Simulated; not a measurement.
**ZrS2 (2H monolayer): band gap by G0W0 on HSE06**

Aim: the quasiparticle gap of ZrS2 (2H monolayer), starting from HSE06.

Method: HSE06, then G0W0 on it, plane waves, PAW, in the unnamed code.

## Step 1: The structure

The cell holds 3 atoms: 1 Zr and 2 S. Its edges and angles: a = 3.525 Å, b = 3.525 Å, c = 29.500 Å, α = 90.0°, β = 90.0°, γ = 120.0°. Vacuum lies along c.

The structure was relaxed with PBEsol. The runs that relaxed it are not among those shown. The Coulomb interaction is cut off across the vacuum.

The logs state that the PAW files were generated under PBE.

## Step 2: HSE06 levels on the mesh and at listed points

HSE06 mixes in a quarter of exact exchange at short range.

This step: DFT, HSE06, plane waves, PAW; PAW set soft_1.

File input.yaml:

```yaml
crystal:
  lattice:
    - [3.5252198876, 0.0, 0.0]
    - [-1.7626099438, 3.0529299766, 0.0]
    - [0.0, 0.0, 29.5]
  atoms:
    - { symbol: Zr, position: [0.3333333333, 0.6666666667, 0.5] }
    - { symbol: S, position: [0.6666666667, 0.3333333333, 0.5531178447] }
    - { symbol: S, position: [0.6666666667, 0.3333333333, 0.4468821553] }
  periodic: [true, true, false]
kpoints:
  mp_grid: { grid: [6, 6, 1] }
  band_path:
    path:
      - [0.0, 0.0, 0.0]
      - [0.5, 0.0, 0.0]
      - [0.3333333333, 0.3333333333, 0.0]
      - [0.1333333333, 0.1333333333, 0.0]
      - [0.4, 0.0, 0.0]
      - [0.2, 0.2, 0.0]
    npoints: 1
hamiltonian:
  xc: hse06
  pseudopotentials: { kind: paw, paw: { folder: soft_1 } }
scf:
  occupations: { method: fixed }
  n_extra_bands: 5
  convergence: { dr2_threshold: 1.0e-10 }
output:
  eigenvalues: true
```

Started as:

```
dft run input.yaml --threads 4 --pin off --max-ram 17510MiB --backend cpu --events-out ev --progress --plain --runs-dir out
```

Numbers of over 12 decimals in the logs are rounded to 6 here.

Log:

```text
scf.n_extra_bands = 5 over 12 filled bands (N_el = 24.0): the run solves 17 bands
Engine: dft, aarch64-unknown-linux-gnu
Pseudopotentials: kind: paw
Pseudopotential: Zr, paw, valence charge 12, recommended cutoff 420 eV (normal), soft_1/Zr.paw
Pseudopotential: S, paw, valence charge 6, recommended cutoff 420 eV (normal), soft_1/S.paw
Functional definition: HSE06
  parameter a = 0.25
  parameter omega = 0.11/bohr
  exchange = pbe_x - a*pbe_x_sr(omega) + a*exact_x_sr(omega)
  correlation = pbe_c
davidson cushion auto → on  (no smearing: the cushion is to keep the highest requested band from converging to the state above it; pin scf.eigensolver.cushion to override)
Crystal: 3 atoms, lattice volume = 317.486 Å³
Basis set: ecut = 420 eV, 6153 PW (Γ)
Bands: 17, of which v1, the nominal top of the filled ones, is band 12 counted from 1 (11 counted from 0)
Symmetry: 12 space group operations
Space group: P-6m2 (ITA 187), of the structure as read, at distance tolerance 6.8e-5 Å
k-points: 7 of 36 (time reversal used)
Non-local potential: Zr, projectors of the file, l = 0: 3, l = 1: 2, l = 2: 2, l = 3: 1
Non-local potential: S, projectors of the file, l = 0: 2, l = 1: 2, l = 2: 1
PAW form: soft (Blöchl's): semilocal exchange-correlation on the pseudo side does not see the compensation charge
PAW frozen core: Zr, regenerated for the run's functional, and the local potential with it (the file was generated under x = pbe(κ = 0.804, μ = 0.219515), c = pbe(β = 0.066725))
PAW frozen core: S, regenerated for the run's functional, and the local potential with it (the file was generated under x = pbe(κ = 0.804, μ = 0.219515), c = pbe(β = 0.066725))
PAW one-centre angular grid: Zr, 590 points (default); XC on 64 Gauss nodes
PAW one-centre angular grid: S, 110 points (default); XC on 64 Gauss nodes
Initial density: superposition of atomic densities (neutral atoms: chi_scale 0, normalization atom)
Initial wavefunctions: pseudopotential atomic-orbital guess
Functional: x = pbe(κ = 0.804, μ = 0.219515), c = pbe(β = 0.066725), warm-up for x = pbe(κ = 0.804, μ = 0.219515) + 0.25 (exact − pbe) at short range (hse, ω = 0.207870 Å⁻¹), c = pbe(β = 0.066725); HSE06 as pw.x's `hse` composes it (authors' and Libxc's form: `xc: wpbeh`)
iter 1 solved again at ethr=1.16e-2 eV; its pass at ethr=1.00e-1 eV (dr2=2.78e0 eV) is discarded
SCF iter   1: F=—  HF=-5992.852637 eV  |F-HF|=—  |Δ(HF+E_count)|=         —  Δρ=2.30e-2  dr2=2.77e0  ethr=1.16e-2  ⟨swp⟩=2.7  Hψ=649  notcnv=0
preconditioner: auto → none  [insulator: Δε(μ)=1.697 eV  Ē_g=8.860 eV  n_scr=16 (ndim 8)  ℏωp=8.3 eV  f_vac=0.753]
SCF iter   2: F=—  HF=-5992.359700 eV  |F-HF|=—  |Δ(HF+E_count)|=   4.93e-1  Δρ=1.52e-2  dr2=1.81e0  ethr=1.15e-2  ⟨swp⟩=3.1  Hψ=345  notcnv=0
SCF iter   3: F=—  HF=-5992.175694 eV  |F-HF|=—  |Δ(HF+E_count)|=   1.84e-1  Δρ=8.13e-3  dr2=5.99e-1  ethr=7.56e-3  ⟨swp⟩=3.0  Hψ=310  notcnv=0
SCF iter   4: F=—  HF=-5992.088387 eV  |F-HF|=—  |Δ(HF+E_count)|=   8.73e-2  Δρ=4.14e-3  dr2=9.09e-2  ethr=2.49e-3  ⟨swp⟩=2.0  Hψ=266  notcnv=0
iter 5 solved again at ethr=6.28e-6 eV; its pass at ethr=3.79e-4 eV (dr2=1.51e-3 eV) is discarded
SCF iter   5: F=—  HF=-5992.080419 eV  |F-HF|=—  |Δ(HF+E_count)|=   7.97e-3  Δρ=7.81e-4  dr2=1.87e-3  ethr=6.28e-6  ⟨swp⟩=4.3  Hψ=697  notcnv=0
eigensolver tolerance schedule calibrated: the retry pair's looser diagonalisation under-reported the residual by θ = 0.20 (0.11/decade); ethr = c·dr2/N_el runs at the constant in force after the calibration composes with the one it found (an armed cap, an earlier calibration), c = 8.2e-2
SCF iter   6: F=—  HF=-5992.080396 eV  |F-HF|=—  |Δ(HF+E_count)|=   2.31e-5  Δρ=2.35e-4  dr2=2.97e-4  ethr=6.28e-6  ⟨swp⟩=2.0  Hψ=266  notcnv=0
SCF iter   7: F=-5992.080378 eV  HF=-5992.080379 eV  |F-HF|=7.14e-7  |Δ(HF+E_count)|=   1.67e-5  Δρ=3.00e-5  dr2=2.01e-6  ethr=1.02e-6  ⟨swp⟩=4.0  Hψ=336  notcnv=0
SCF 1 stopped early in 7 iterations: F = -5992.080378 eV  dr2 = 2.01e-6
  greatest PAW one-centre occupation: 0.997 electrons in one spin orbital (limit 2), on the Zr atom at site 0 (counted from 0), in its partial waves of l = 0
Initial density: handed on by an earlier stage of this run
Initial wavefunctions: those handed on with the density
Functional: x = pbe(κ = 0.804, μ = 0.219515) + 0.25 (exact − pbe) at short range (hse, ω = 0.207870 Å⁻¹), c = pbe(β = 0.066725); HSE06 as pw.x's `hse` composes it (authors' and Libxc's form: `xc: wpbeh`)
Exchange kernel: α = 0.2500, screened, ω = 0.2079 Å⁻¹, Wigner–Seitz truncation, v(0) = 1046.1214 eV·Å³, q-mesh 6×6×1, nearest image of the exchange supercell L = 21.15 Å, pair-density grid 18×18×125, without the augmentation charges, whose exchange is taken in its separable form by FFT convolution over the k-point mesh (sized by the pseudopotential files, 24×24×200 at the most), smooth part of the exact exchange by density-matrix convolution
Frozen-core exchange: fock
SCF iter   1: F=—  HF=-5995.722101 eV  |F-HF|=—  |Δ(HF+E_count)|=         —  Δρ=4.18e-3  dr2=1.81e-1  ethr=8.39e-8  ⟨swp⟩=10.6  Hψ=845  notcnv=0
preconditioner: auto → none  [insulator: Δε(μ)=2.063 eV  Ē_g=9.843 eV  n_scr=16 (ndim 8)  ℏωp=8.3 eV  f_vac=0.761]
[...]
SCF iter   5: F=—  HF=-5995.690586 eV  |F-HF|=—  |Δ(HF+E_count)|=   3.15e-4  Δρ=1.04e-4  dr2=1.13e-4  ethr=2.80e-8  ⟨swp⟩=4.7  Hψ=472  notcnv=0
SCF iter   6: F=-5995.690559 eV  HF=-5995.690563 eV  |F-HF|=3.49e-6  |Δ(HF+E_count)|=   2.31e-5  Δρ=1.80e-5  dr2=5.09e-6  ethr=2.80e-8  ⟨swp⟩=4.1  Hψ=396  notcnv=0
SCF 2 stopped early in 6 iterations: F = -5995.690559 eV  dr2 = 5.09e-6
  greatest PAW one-centre occupation: 0.999 electrons in one spin orbital (limit 2), on the Zr atom at site 0 (counted from 0), in its partial waves of l = 0
hybrid outer 1: dexx = +1.126e-2 eV, tail = 1.67e-5 eV
Exchange kernel: α = 0.2500, screened, ω = 0.2079 Å⁻¹, Wigner–Seitz truncation, v(0) = 1046.1214 eV·Å³, q-mesh 6×6×1, nearest image of the exchange supercell L = 21.15 Å, pair-density grid 18×18×125, without the augmentation charges, whose exchange is taken in its separable form by FFT convolution over the k-point mesh (sized by the pseudopotential files, 24×24×200 at the most), smooth part of the exact exchange by density-matrix convolution
Frozen-core exchange: fock
SCF iter   1: F=—  HF=-5995.690495 eV  |F-HF|=—  |Δ(HF+E_count)|=         —  Δρ=1.38e-5  dr2=9.28e-7  ethr=3.48e-7  ⟨swp⟩=2.1  Hψ=267  notcnv=0
preconditioner: auto → none  [insulator: Δε(μ)=1.893 eV  Ē_g=9.662 eV  n_scr=16 (ndim 8)  ℏωp=8.3 eV  f_vac=0.762]
SCF iter   2: F=—  HF=-5995.690495 eV  |F-HF|=—  |Δ(HF+E_count)|=   5.43e-8  Δρ=6.75e-6  dr2=2.19e-7  ethr=3.19e-9  ⟨swp⟩=4.1  Hψ=392  notcnv=0
SCF iter   3: F=—  HF=-5995.690495 eV  |F-HF|=—  |Δ(HF+E_count)|=   2.70e-7  Δρ=3.21e-6  dr2=1.15e-7  ethr=6.71e-10  ⟨swp⟩=3.6  Hψ=331  notcnv=0
SCF iter   4: F=—  HF=-5995.690495 eV  |F-HF|=—  |Δ(HF+E_count)|=   2.05e-8  Δρ=1.09e-6  dr2=1.38e-8  ethr=4.47e-10  ⟨swp⟩=2.0  Hψ=266  notcnv=0
iter 5 solved again at ethr=1.00e-12 eV; its pass at ethr=5.44e-11 eV (dr2=1.70e-10 eV) is discarded
SCF iter   5: F=—  HF=-5995.690495 eV  |F-HF|=—  |Δ(HF+E_count)|=   1.80e-9  Δρ=1.82e-7  dr2=1.41e-9  ethr=1.00e-12  ⟨swp⟩=3.9  Hψ=698  notcnv=0
eigensolver tolerance schedule: the retry pair's looser diagonalisation over-reported the residual by 0.14 of it (diagonalisation noise at 0.14 of the residual, at the tolerance the schedule requests for it); recorded, not acted on — ethr = c·dr2/N_el stays at c = 1.0e-1
SCF iter   6: F=—  HF=-5995.690495 eV  |F-HF|=—  |Δ(HF+E_count)|=   7.94e-9  Δρ=5.60e-7  dr2=3.08e-9  ethr=1.00e-12  ⟨swp⟩=5.3  Hψ=466  notcnv=0
SCF iter   7: F=-5995.690495 eV  HF=-5995.690495 eV  |F-HF|=3.91e-11  |Δ(HF+E_count)|=  6.62e-10  Δρ=7.14e-8  dr2=5.30e-11  ethr=1.00e-12  ⟨swp⟩=4.0  Hψ=390  notcnv=0
SCF 3 converged in 7 iterations: F = -5995.690495 eV  dr2 = 5.30e-11
hybrid outer 2: dexx = +3.483e-7 eV, tail = 1.97e-9 eV, Δε = 4.82e-3 eV (about 5.93e-5 eV left of the loop's levels)
NSCF: frozen V_eff on 6 k-points
hybrid SCF converged: 2 outer / 13 inner (+7 warm-up), last move |dexx| = 3.48e-7 eV, tail = 1.97e-9 eV
Stability not checked: this state was not tested for a lower state beside it, because the functional holds exact exchange (a hybrid, or Hartree-Fock), whose exchange loop this test does not read (fock_operator; see scf.lower_state_search)
Free energy (F): -5995.690495 eV
Frozen-core exchange: fock
Harris-Foulkes:  -5995.690495 eV  (|F-HF|=3.91e-11)
Internal energy: -5995.690495 eV  (E = F + TS)
E sigma→0 (E₀):  -5995.690495 eV
Fermi energy:    -7.614102 eV
--- Per-component energies (eV) ---
  E_band       = -529.886446
  E_kinetic    = 526.882911
  E_local      = -29769.591234  (includes V_loc(G=0)·N_el)
  E_nonlocal   = 140.843833
  E_hartree    = 14534.713813
  E_xc         = -268.200739
  E_vxc        = -279.676121  (∫ρ·V_xc dr)
  E_exx        = -54.148861  (= α·E_x^exact, valence–valence)
  E_paw        = -4194.702455  (= ΣΔE_a)
  E_vpaw       = -109.475652  (= ΣTr[D̂ρ^β])
  E_aug_tail   = -0.000024  (compensation charges beyond the density's cutoff)
  E_ewald      = 13089.093061
  E_core_change = -0.580800  (= ΣΔE_core)
  E_smearing   = -0.000000  (= −TS)
  E_closure    = -0.000000  (closes the sum)
  Σ components = -5995.690495   (vs F -5995.690495, Δ=1.82e-12)
--- Band table (eV; the first three rows and the last of 7) ---
  k-point 0: bands = [... 8 lower, -9.1892, -8.1334, -8.1334, -7.9172, -4.0516, -2.7242, -2.7242, -2.4581, ... 1 higher]
  k-point 1: bands = [... 8 lower, -9.1328, -8.9173, -8.6000, -7.6285, -4.7216, -2.6704, -2.5957, -2.4994, ... 1 higher]
  k-point 2: bands = [... 8 lower, -10.2697, -9.3121, -8.4047, -7.8766, -5.6879, -2.4969, -2.0575, -1.8893, ... 1 higher]
  k-point 6: bands = [... 8 lower, -10.3360, -10.1619, -9.1567, -8.2309, -5.0066, -3.2272, -1.2320, -1.0053, ... 1 higher]
  the weakly bound empty levels are not read free of the cell's end (exact_exchange)
```

Run time: 59 s. Hardware: 4 threads of Arm Neoverse V1, shared host; peak memory 3.8 GiB; 3.7 min of CPU time.

The column dr2 measures how far the density is from self-consistency, as an energy; F and HF (Harris–Foulkes) agree once it is small.

This step gave:

```yaml
gap: 1.800 eV
valence_top_at: k = (0.133, 0.133, 0.000)
conduction_bottom_at: k = (0.400, 0.000, 0.000)
least_direct_gap: 2.094 eV
cell_height: 29.5 Å
thickness_between_outer_atoms: 3.134 Å
ionisation_potential_top_face: 7.562 eV
electron_affinity_top_face: 5.762 eV
exact_exchange_fraction: 0.25
```

Over mesh and listed points the gap is 1.800 eV, from k = (0.133, 0.133, 0.000) to k = (0.400, 0.000, 0.000). The least direct gap found is 2.094 eV, at k = (0.200, 0.200, 0.000). On the 6×6×1 mesh alone the same run gives 1.894 eV, so that mesh misses an edge of HSE06: 1.894 − 1.800 = +0.094 eV.

(Part 1 of 2 ends here.)

[Paths, hosts, dates, memory and timing lines, banners, echoed tables and standing remarks are left out of the program output.]

[Logs are printed without paths, hosts, clocks, repeated set-up lines and the standing remarks that a program may print on its own settings, such as how far it seeks lower states.]

[Runs of the session that timed out or met a known fault of the program may be left out.]

[Cells called generated may have been cut or substituted from an entry of the Crystallography Open Database or the Materials Project.]

[Hosts, paths, dates, database ids (printed as entryN), source tags and the programs' standing remarks are cut or masked in the printed files.]
